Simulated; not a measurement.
# BaTiO3 (P4mm) under biaxial strain in the (001) plane, that of a and b

Wanted: the shifts of the zone-centre modes of BaTiO3 (P4mm) with strain.

Main program and level: unnamed code; DFT LDA, scalar-relativistic, plane waves, PAW; PAW set soft_1.

Most raw output is cut from this account.

The database entry behind the starting cell differs from later determinations by our own check (c/a about 0.6 % short), so it need not match the best structure at ambient conditions.

### 1. Starting point

The structure is tetragonal, space group P4mm (No. 99). Conventional cell: a = 4.000 Å, b = 4.000 Å, c = 4.018 Å, α = 90.00°, β = 90.00°, γ = 90.00°. O has 2 Ti at 1.89 to 2.13 Å and 4 Ba at 2.83 Å nearest. O has 2 Ti at 2.00 Å and 4 Ba at 2.79 to 2.88 Å nearest. Nearest to Ti lie 6 O at 1.89 to 2.13 Å. Nearest to Ba lie 12 O at 2.79 to 2.88 Å. Farther neighbours and most contacts between anions are not listed.

### 2. A rough relaxation first

The start is far from rest, so a relaxation with loose tolerances brings it close first.

The input, input.yaml:

```yaml
crystal:
  lattice:
    - [3.9998, 0.0, 0.0]
    - [0.0, 3.9998, 0.0]
    - [0.0, 0.0, 4.018]
  atoms:
    - { symbol: O, position: [0.5, 0.5, 0.019] }
    - { symbol: O, position: [0.5, 0.0, 0.517] }
    - { symbol: O, position: [0.0, 0.5, 0.517] }
    - { symbol: Ti, position: [0.5, 0.5, 0.49] }
    - { symbol: Ba, position: [0.0, 0.0, 0.0] }
kpoints:
  mp_grid: { grid: [6, 6, 6] }
hamiltonian:
  xc: lda
  pseudopotentials: { kind: paw, paw: { folder: soft_1 }, xc_functional: pbe }
scf:
  occupations: { method: gaussian, width: 0.1 }
output:
  forces: true
  stress: true
  eigenvalues: true
relax:
  adjacent_minimum: "off"
  f_tol: 0.05
  max_steps: 80
  cell: { stress_tol: 0.5 }
```

Run with:

```sh
$ dft run input.yaml --threads 8 --pin off --max-ram 20480MiB --backend cpu --events-out ev --progress --plain --runs-dir out
```

Run time: 9.5 s. Hardware: 8 threads of Arm Neoverse V2, shared host; peak memory 0.51 GiB; 63 s of CPU time.

Relaxation path:

```csv
step,energy less that of the first step (eV),largest force component (eV/Å),pressure (GPa),volume (Å³)
1,0.0000,0.4241,-8.53,64.28
2,-0.0952,0.0885,1.00,60.94
3,-0.0954,0.0800,-0.05,61.30
4,-0.0958,0.0384,-0.13,61.32
5,-0.0960,0.0343,-0.01,61.28
6,-0.0961,0.0371,0.06,61.27
7,-0.0962,0.0348,0.10,61.28
8,-0.0962,0.0185,0.11,61.32
9,-0.0961,0.0075,0.04,61.36
10*,-0.0881,0.0078,-0.16,61.36
```

Relaxation steps marked * repeat the geometry before them on a plane-wave basis chosen anew for their cell, so energy and pressure can jump there.

Forces are held to the 8 operations that the run works with; a distortion that breaks them can't arise in this run.

```csv
"conventional cell, symmetrised",before,after,change
a (Å),4.000,3.927,-1.8 %
b (Å),4.000,3.927,-1.8 %
c (Å),4.018,3.978,-1.0 %
volume (Å³/atom),12.86,12.27,-4.5 %
```

The atoms that moved most (Å, as changes of fractional coordinates times the final cell):

```csv
atom,dx,dy,dz,length
O1,0.000,0.000,0.014,0.014
O2,0.000,0.000,-0.006,0.006
O3,0.000,0.000,-0.006,0.006
Ti4,0.000,0.000,-0.006,0.006
```

Final coordinates:

```cif
data_structure
_symmetry_space_group_name_H-M 'P 1'
_symmetry_Int_Tables_number 1
_cell_length_a 3.9274
_cell_length_b 3.9274
_cell_length_c 3.9784
_cell_angle_alpha 90.000
_cell_angle_beta 90.000
_cell_angle_gamma 90.000
_cell_volume 61.36
loop_
_atom_site_label
_atom_site_type_symbol
_atom_site_fract_x
_atom_site_fract_y
_atom_site_fract_z
_atom_site_occupancy
O1 O 0.50000 0.50000 0.02263 1
O2 O 0.50000 0.00000 0.51547 1
O3 O 0.00000 0.50000 0.51547 1
Ti4 Ti 0.50000 0.50000 0.48850 1
Ba5 Ba 0.00000 0.00000 0.00093 1
```

Numbers from this step:

| Quantity | Value |
| --- | --- |
| pressure | -0.1563 GPa |
| gap on the k-mesh | 1.851 eV |
| volume per atom | 12.27 Å³ |

In this step the volume went from 12.86 to 12.27 Å³/atom.

### 3. Relaxation

Harmonic phonons are second derivatives at a point where the forces vanish, and they are wanted at zero stress, so atoms and cell are relaxed first.

The input, input.yaml:

```yaml
crystal:
  lattice:
    - [3.9273737182, 0.0, 0.0]
    - [0.0, 3.9273737182, 0.0]
    - [0.0, 0.0, 3.9783895761]
  atoms:
    - { symbol: O, position: [0.5, 0.5, 0.0226313553] }
    - { symbol: O, position: [0.5, 0.0, 0.5154664837] }
    - { symbol: O, position: [0.0, 0.5, 0.5154664837] }
    - { symbol: Ti, position: [0.5, 0.5, 0.4885019537] }
    - { symbol: Ba, position: [0.0, 0.0, 0.0009337237] }
kpoints:
  mp_grid: { grid: [8, 8, 8] }
hamiltonian:
  xc: lda
  pseudopotentials: { kind: paw, paw: { folder: soft_1 }, xc_functional: pbe }
scf:
  occupations: { method: gaussian, width: 0.02 }
output:
  forces: true
  stress: true
  eigenvalues: true
  write_density: true
  write_potential: true
  elf: true
  volumetric_format: npy
relax:
  adjacent_minimum: "off"
  f_tol: 0.005
  max_steps: 80
  cell: { stress_tol: 0.05 }
```

It took 12 s on 8 threads; peak memory 0.56 GiB; 85 s of CPU time.

Little changed from the start: no atom moved by 0.005 Å and no cell edge by 0.1 %.

This step gave:

```
pressure          : -0.009973 GPa
gap on the k-mesh : 1.852 eV
volume per atom   : 12.26 Å³
```

Valence density in the ac plane at fractional y = 0.500, with atoms of O and Ti within 0.2 Å of it. It is the smooth field of the valence electrons, not physical close to the nuclei.

Ten even steps from '0' (0 e/Å³) to '9' (11 e/Å³), each cell a mean:
```
00000134310000
00000011100000
00000000000000
00000000000000
21000012100001
53100256410024
74101489720025
43100379620013
11000135310001
00000011000000
00000000000000
00000122100000
00000245310000
00000257410000
```
Columns run along a (3.9 Å), rows up along c (4.0 Å). Atoms in or near the plane, at fractional coordinates: O at (0.50, 0.02), O at (0.00, 0.52), Ti at (0.50, 0.49).

Electrostatic potential energy in the ac plane at fractional y = 0.500, with atoms of O and Ti within 0.2 Å of it. With pseudopotentials it is smooth inside the atoms' cores, unlike the true potential.

Ten even steps from '_' (-33 eV) to '@' (15 eV), each cell a mean:
```
@@@@@@@@@@++::..::**@@@@@@@@
@@@@@@@@@@%%++==**@@@@@@@@@@
@@@@@@@@@@@@%%%%%%@@@@@@@@@@
@@@@@@@@%%##******%%@@@@@@@@
==++%%@@##==::::--++%%@@##++
__..++%%++..______::**%%==..
____==##==..______..++##--__
__::**##==..______::++%%==..
==**%%%%**::..__..--##%%%%++
@@@@@@@@%%++==--==**%%@@@@@@
@@@@@@@@@@%%##**##%%@@@@@@@@
@@@@@@@@@@##==--==%%@@@@@@@@
@@@@@@@@@@==..__..++@@@@@@@@
@@@@@@@@%%--____..++@@@@@@@@
```
Columns run along a (3.9 Å; values clipped at the 3rd and 97th percentile), rows up along c (4.0 Å). Atoms in or near the plane, at fractional coordinates: O at (0.50, 0.02), O at (0.00, 0.52), Ti at (0.50, 0.49).

ELF in the ac plane at fractional y = 0.500, with atoms of O and Ti within 0.2 Å of it. It is the smooth field of the valence electrons, not physical close to the nuclei.

Ten even steps from '_' (0.01) to '@' (0.82), each cell a mean:
```
______--%%@@@@%%@@@@##::____
______::++@@@@@@@@%%==..____
==--....::==++++++--....::==
%%%%++::__..::::..____--**%%
@@@@%%==..--**##**::..++@@@@
**%%@@==::##@@@@@@**::**@@%%
--##@@====%%%%##%%##--**@@**
##@@@@==--%%%%%%@@##::++@@%%
@@@@%%--::**%%%%%%==..==@@@@
%%##==....::--==--..__::++##
--::....::==++++++==::....--
______::**@@@@@@@@%%++..____
____..==%%@@##**%%@@##--____
____..++@@@@**==##@@%%--____
```
Columns run along a (3.9 Å), rows up along c (4.0 Å). Atoms in or near the plane, at fractional coordinates: O at (0.50, 0.02), O at (0.00, 0.52), Ti at (0.50, 0.49).

In this step the volume went from 12.27 to 12.26 Å³/atom.

### 4. Tight relaxation

Phonons need small forces and stress, so the relaxation is finished with tight tolerances on 8×8×8 k points.

The input, input.yaml:

```yaml
crystal:
  lattice:
    - [3.926985163, 0.0, 0.0]
    - [0.0, 3.926985163, 0.0]
    - [0.0, 0.0, 3.9747338287]
  atoms:
    - { symbol: O, position: [0.5, 0.5, 0.0220999154] }
    - { symbol: O, position: [0.5, 0.0, 0.5154712037] }
    - { symbol: O, position: [0.0, 0.5, 0.5154712037] }
    - { symbol: Ti, position: [0.5, 0.5, 0.4888947737] }
    - { symbol: Ba, position: [0.0, 0.0, 0.0010629036] }
kpoints:
  mp_grid: { grid: [8, 8, 8] }
hamiltonian:
  xc: lda
  pseudopotentials: { kind: paw, paw: { folder: soft_1 }, xc_functional: pbe }
scf:
  occupations: { method: fixed }
output:
  forces: true
  stress: true
  eigenvalues: true
relax:
  adjacent_minimum: "off"
  f_tol: 0.001
  max_steps: 60
  cell: { stress_tol: 0.01 }
```

It took 5.1 s on 8 threads; peak memory 0.55 GiB; 38 s of CPU time.

Little changed from the start: no atom moved by 0.005 Å and no cell edge by 0.1 %.

Numbers from this step:

- pressure: -7.60e-5 GPa

The largest force component left is 0.57 meV/Å and the pressure is 0.000 GPa, within the tolerances set. The cell now holds 12.26 Å³/atom.

### 5. Zone-centre response at rest

The modes at rest are the reference of the series, and the response to a field gives the dielectric tensor and the Born charges.

input.yaml, the sections that differ from step 4:

```yaml
crystal:
  lattice:
    - [3.9269707458, 0.0, 0.0]
    - [0.0, 3.9269707458, 0.0]
    - [0.0, 0.0, 3.9745617784]
  atoms:
    - { symbol: O, position: [0.5, 0.5, 0.0221038363] }
    - { symbol: O, position: [0.5, 0.0, 0.5154553462] }
    - { symbol: O, position: [0.0, 0.5, 0.5154553462] }
    - { symbol: Ti, position: [0.5, 0.5, 0.4888978265] }
    - { symbol: Ba, position: [0.0, 0.0, 0.0010876448] }
output:
  eigenvalues: true
phonons:
  method: dfpt
  dielectric: true
  rigid_motions: translations
# kpoints, hamiltonian, scf: as in step 4
# relax: removed
```

It took 78 s on 8 threads; peak memory 1.9 GiB.

This step gave:

| Quantity | Value |
| --- | --- |
| sum-rule residual before enforcement | 1.55e-4 eV/Å² |
| miss of the charge sum rule | 0.001071 e |
| estimated error of the dielectric tensor | 0.01883 |
| estimated error of the Born charges | 0.02848 e |
| point group | 4mm |
| highest optical mode at the zone centre (no LO-TO term) | 508.5 cm⁻¹ |
| lowest optical zone-centre mode | -94.93 cm⁻¹ |
| mean high-frequency dielectric constant | 6.382 |
| largest Born charge (third of the trace) | 6.853 e |
| top of the zone-centre spectrum with the field | 711.5 cm⁻¹ |

Without the LO-TO term. Patterns of degenerate modes are one choice out of their space. Modes at Γ, with each element's share of the kinetic energy (negative means imaginary):

```csv
mode,frequency (cm⁻¹),symmetry,O %,Ti %,Ba %
1,-94.9,E,55,45,0
2,-94.9,E,55,45,0
3,0.0,acoustic,21,21,59
4,0.0,acoustic,21,21,59
5,0.0,acoustic,21,21,59
6,174.2,A1,41,18,40
7,179.1,E,26,33,41
8,179.1,E,26,33,41
9,261.4,A1,38,61,1
10,288.3,E,100,0,0
11,288.3,E,100,0,0
12,288.6,B1,100,0,0
13,481.0,E,99,1,0
14,481.0,E,99,1,0
15,508.5,A1,100,0,0
```

Displacements in mode 2 (-94.9 cm⁻¹), the largest set to 1:
```
O1   0.12 -0.59  0.00
O2   0.14 -1.00  0.00
O3   0.20 -0.72  0.00
Ti4 -0.14  0.72  0.00
Ba5  0.00  0.02  0.00
```

Displacements in mode 7 (179.1 cm⁻¹), the largest set to 1:
```
O1  -0.03 -0.89  0.00
O2  -0.03 -0.82  0.00
O3  -0.03 -0.96  0.00
Ti4 -0.03 -1.00  0.00
Ba5  0.02  0.66  0.00
```

Optical modes at the zone centre, without and with the macroscopic field of the longitudinal modes; each column is sorted by frequency, so a row need not hold one and the same mode. Modes with and without the field, by row:

```csv
rank among optical modes,no field (cm⁻¹),"q along (1, 0, 0) (cm⁻¹)","q along (0, 0, 1) (cm⁻¹)"
1,-94.9,-94.9,-94.9
2,-94.9,174.2,-94.9
3,174.2,176.4,179.1
4,179.1,179.1,179.1
5,179.1,261.4,187.3
6,261.4,288,288.3
7,288.3,288.3,288.3
8,288.3,288.6,288.6
9,288.6,454.1,458.8
10,481,481,481
11,481,508.5,481
12,508.5,685.5,711.5
```

Born charge (rows field, columns displacement) (e), principal values of the symmetric part by kind of site:

```csv
atom,atoms with these values,low,middle,high,mean
O1,1,-5.02,-2.09,-2.09,-3.07
O2,2,-5.66,-2.17,-2.03,-3.29
Ti4,1,6.26,7.15,7.15,6.85
Ba5,1,2.77,2.77,2.83,2.79
```

In full for Ba5:

```
2.77 0.00 0.00
0.00 2.77 0.00
0.00 0.00 2.83
```

High-frequency dielectric tensor:

```
6.55 0.00 0.00
0.00 6.55 0.00
0.00 0.00 6.04
```

Transverse modes; imaginary modes are left out. Infrared lines, with heights relative to the strongest:

```csv
position (cm⁻¹),relative intensity
174,16
179,6.7
261,100
288,0.4
289,0.0
481,19
508,21
```

Before it was imposed, the acoustic sum rule was missed by 1.6e-4 eV/Å² and the charge sum rule by 0.0011 e. Small misses are needed for a sound result but don't prove that mesh and cutoff are converged. The lowest optical mode is imaginary, 94.9i cm⁻¹, so the energy falls along it.

### 6. A member of the series: biaxial strain of +4 % in the (001) plane, that of a and b

The cell takes a biaxial strain of +4 % in the (001) plane, that of a and b. The strained lengths are held, while the rest of the cell and the atoms relax.

input.yaml, the sections that differ from step 5:

```yaml
crystal:
  lattice:
    - [4.0840495757, 0.0, 0.0]
    - [0.0, 4.0840495757, 0.0]
    - [0.0, 0.0, 3.8665018556]
  atoms:
    - { symbol: O, position: [0.5, 0.5, 0.0085851487] }
    - { symbol: O, position: [0.5, 0.0, 0.5085921377] }
    - { symbol: O, position: [0.0, 0.5, 0.5085921377] }
    - { symbol: Ti, position: [0.5, 0.5, 0.5086221343] }
    - { symbol: Ba, position: [0.0, 0.0, 0.0086084415] }
output:
  forces: true
  stress: true
  eigenvalues: true
relax:
  adjacent_minimum: "off"
  f_tol: 0.001
  max_steps: 60
  cell: { stress_tol: 0.01, fix: [a, b, gamma] }
# kpoints, hamiltonian, scf: as in step 5
# phonons: removed
```

Wall time 13 s (8 threads); peak memory 0.56 GiB.

Step by step:

```csv
step,energy less that of the first step (eV),largest force component (eV/Å),pressure (GPa),volume (Å³)
1,0.0000,0.0000,-9.05,64.49
2,-0.0028,0.0001,-8.37,64.25
3,-0.0034,0.0001,-8.02,64.14
4,-0.0034,0.0001,-8.03,64.14
5*,-0.0023,0.0001,-8.05,64.14
6,-0.0023,0.0000,-8.03,64.13
7*,-0.0023,0.0000,-8.03,64.13
```

Relaxation steps marked * repeat the geometry before them on a plane-wave basis chosen anew for their cell, so energy and pressure can jump there.

The run keeps the 8 symmetry operations that it works with, so distortions that break them were not tested.

```csv
"conventional cell, symmetrised",before,after,change
a (Å),4.084,4.084,+0.0 %
b (Å),4.084,4.084,+0.0 %
c (Å),3.867,3.845,-0.6 %
volume (Å³/atom),12.90,12.83,-0.6 %
```

The relaxed structure:

```cif
data_structure
_symmetry_space_group_name_H-M 'P 1'
_symmetry_Int_Tables_number 1
_cell_length_a 4.0840
_cell_length_b 4.0840
_cell_length_c 3.8448
_cell_angle_alpha 90.000
_cell_angle_beta 90.000
_cell_angle_gamma 90.000
_cell_volume 64.13
loop_
_atom_site_label
_atom_site_type_symbol
_atom_site_fract_x
_atom_site_fract_y
_atom_site_fract_z
_atom_site_occupancy
O1 O 0.50000 0.50000 0.00860 1
O2 O 0.50000 0.00000 0.50860 1
O3 O 0.00000 0.50000 0.50860 1
Ti4 Ti 0.50000 0.50000 0.50860 1
Ba5 Ba 0.00000 0.00000 0.00860 1
```

This step gave:

- pressure: -8.027 GPa
- gap on the k-mesh: 1.592 eV
- volume per atom: 12.83 Å³

The largest force component left is 0.033 meV/Å.

### 7. Zone-centre modes of the member: biaxial strain of +4 % in the (001) plane, that of a and b

The zone-centre modes follow for biaxial strain of +4 % in the (001) plane, that of a and b, with the response to a field.

input.yaml, the sections that differ from step 6:

```yaml
crystal:
  lattice:
    - [4.0840495757, 0.0, 0.0]
    - [0.0, 4.0840495757, 0.0]
    - [0.0, 0.0, 3.8448140466]
  atoms:
    - { symbol: O, position: [0.5, 0.5, 0.0086006318] }
    - { symbol: O, position: [0.5, 0.0, 0.5086001584] }
    - { symbol: O, position: [0.0, 0.5, 0.5086001584] }
    - { symbol: Ti, position: [0.5, 0.5, 0.5086002829] }
    - { symbol: Ba, position: [0.0, 0.0, 0.0085987685] }
output:
  eigenvalues: true
phonons:
  method: dfpt
  dielectric: true
  rigid_motions: translations
# kpoints, hamiltonian, scf: as in step 6
# relax: removed
```

It took 77 s on 8 threads; peak memory 2 GiB.

Numbers from this step:

* sum-rule residual before enforcement: 6.62e-5 eV/Å²
* miss of the charge sum rule: 0.003655 e
* estimated error of the dielectric tensor: 0.02178
* estimated error of the Born charges: 0.03905 e
* point group: 4/mmm
* highest optical mode at the zone centre (no LO-TO term): 481.4 cm⁻¹
* lowest optical zone-centre mode: -313.2 cm⁻¹
* mean high-frequency dielectric constant: 6.798
* largest Born charge (third of the trace): 7.383 e
* top of the zone-centre spectrum with the field: 739.8 cm⁻¹

Without the LO-TO term. Patterns of degenerate modes are one choice out of their space. Modes at Γ, with each element's share of the kinetic energy (negative means imaginary):

```csv
mode,frequency (cm⁻¹),symmetry,O %,Ti %,Ba %
1,-313.2,Eu,58,42,0
2,-313.2,Eu,58,42,0
3,0.0,acoustic,21,21,59
4,0.0,acoustic,21,21,59
5,0.0,acoustic,21,21,59
6,98.1,A2u,59,40,1
7,156.5,Eu,30,30,41
8,156.5,Eu,30,30,41
9,159.9,A2u,21,38,41
10,262.7,Eu,100,0,0
11,262.7,Eu,100,0,0
12,293.7,B2u,100,0,0
13,436.0,Eu,92,8,0
14,436.0,Eu,92,8,0
15,481.4,A2u,99,1,0
```

Displacements in mode 1 (-313.2 cm⁻¹), the largest set to 1:
```
O1   0.19  0.48  0.00
O2   0.10  1.00  0.00
O3   0.40  0.26  0.00
Ti4 -0.22 -0.56  0.00
Ba5  0.00 -0.01  0.00
```

Displacements in mode 6 (98.1 cm⁻¹), the largest set to 1:
```
O1   0.00  0.00 -1.00
O2   0.00  0.00 -0.73
O3   0.00  0.00 -0.73
Ti4  0.00  0.00  0.69
Ba5  0.00  0.00  0.05
```

Transverse modes; imaginary modes are left out. Infrared lines, with heights relative to the strongest:

```csv
position (cm⁻¹),label,relative intensity
98,A2u,100
156,Eu,4.2
160,A2u,0.3
263,Eu,3.3
294,B2u,0.0
436,Eu,0.3
481,A2u,10
```

Without the LO-TO term the lowest optical mode is imaginary, 313.2i cm⁻¹, so the energy falls along it, and the highest lies at 481.4 cm⁻¹.

For the highest optical mode at the zone centre (no LO-TO term), step 5 gave 509 cm⁻¹; this run, with strain 4 %, gives 481 cm⁻¹ (-5 %).

### 8. A member of the series: biaxial strain of -4 % in the (001) plane, that of a and b

The cell takes a biaxial strain of -4 % in the (001) plane, that of a and b. The strained lengths are held, while the rest of the cell and the atoms relax.

input.yaml, the sections that differ from step 7:

```yaml
crystal:
  lattice:
    - [3.7698919158, 0.0, 0.0]
    - [0.0, 3.7698919158, 0.0]
    - [0.0, 0.0, 4.1621485154]
  atoms:
    - { symbol: O, position: [0.5, 0.5, 0.0359838543] }
    - { symbol: O, position: [0.5, 0.0, 0.5225887177] }
    - { symbol: O, position: [0.0, 0.5, 0.5225887177] }
    - { symbol: Ti, position: [0.5, 0.5, 0.472091025] }
    - { symbol: Ba, position: [0.0, 0.0, -0.0102523148] }
output:
  forces: true
  stress: true
  eigenvalues: true
relax:
  adjacent_minimum: "off"
  f_tol: 0.001
  max_steps: 60
  cell: { stress_tol: 0.01, fix: [a, b, gamma] }
# kpoints, hamiltonian, scf: as in step 7
# phonons: removed
```

The job ended after 25 s (8 threads; peak memory 0.55 GiB; 3 min of CPU time).

The steps of the relaxation:

```csv
step,energy less that of the first step (eV),largest force component (eV/Å),pressure (GPa),volume (Å³)
1,0.0000,0.0776,11.87,59.15
2,-0.0036,0.1366,10.46,59.64
3,-0.0046,0.2520,9.38,60.09
4,-0.0053,0.1663,8.58,60.44
5,-0.0058,0.0395,8.48,60.63
6,-0.0063,0.0246,8.85,60.50
7,-0.0062,0.0014,8.74,60.55
8,-0.0062,0.0001,8.73,60.56
9*,-0.0119,0.0033,8.86,60.56
10,-0.0116,0.0027,8.58,60.70
11,-0.0115,0.0006,8.53,60.73
12*,-0.0121,0.0008,8.54,60.73
13,-0.0121,0.0007,8.52,60.74
14*,-0.0121,0.0007,8.52,60.74
```

Relaxation steps marked * repeat the geometry before them on a plane-wave basis chosen anew for their cell, so energy and pressure can jump there.

The run keeps the 8 symmetry operations that it works with, so distortions that break them were not tested.

```csv
"conventional cell, symmetrised",before,after,change
a (Å),3.770,3.770,-0.0 %
b (Å),3.770,3.770,-0.0 %
c (Å),4.162,4.274,+2.7 %
volume (Å³/atom),11.83,12.15,+2.7 %
```

The atoms that moved most (Å, as changes of fractional coordinates times the final cell):

```csv
atom,dx,dy,dz,length
Ba5,0.000,0.000,-0.036,0.036
O1,0.000,0.000,0.033,0.033
Ti4,0.000,0.000,-0.032,0.032
O2,0.000,0.000,0.018,0.018
O3,0.000,0.000,0.018,0.018
```

Final coordinates:

```xyz
5
Lattice="3.7699 0.0000 0.0000 0.0000 3.7699 0.0000 0.0000 0.0000 4.2738" Properties=species:S:1:pos:R:3 pbc="T T T"
O     1.8849    1.8849    0.1866
O     1.8849    0.0000    2.2511
O     0.0000    1.8849    2.2511
Ti    1.8849    1.8849    1.9856
Ba    0.0000    0.0000   -0.0799
```

Numbers from this step:

- pressure: 8.516 GPa
- gap on the k-mesh: 1.935 eV
- volume per atom: 12.15 Å³

The largest force component left is 0.69 meV/Å.

[end of part 1 of 2]

[Logs are printed without paths, hosts, clocks, repeated set-up lines and the standing remarks that a program may print on its own settings, such as how far it seeks lower states.]

[Hosts, paths, dates, database ids (printed as entryN), source tags and the programs' standing remarks are cut or masked in the printed files.]
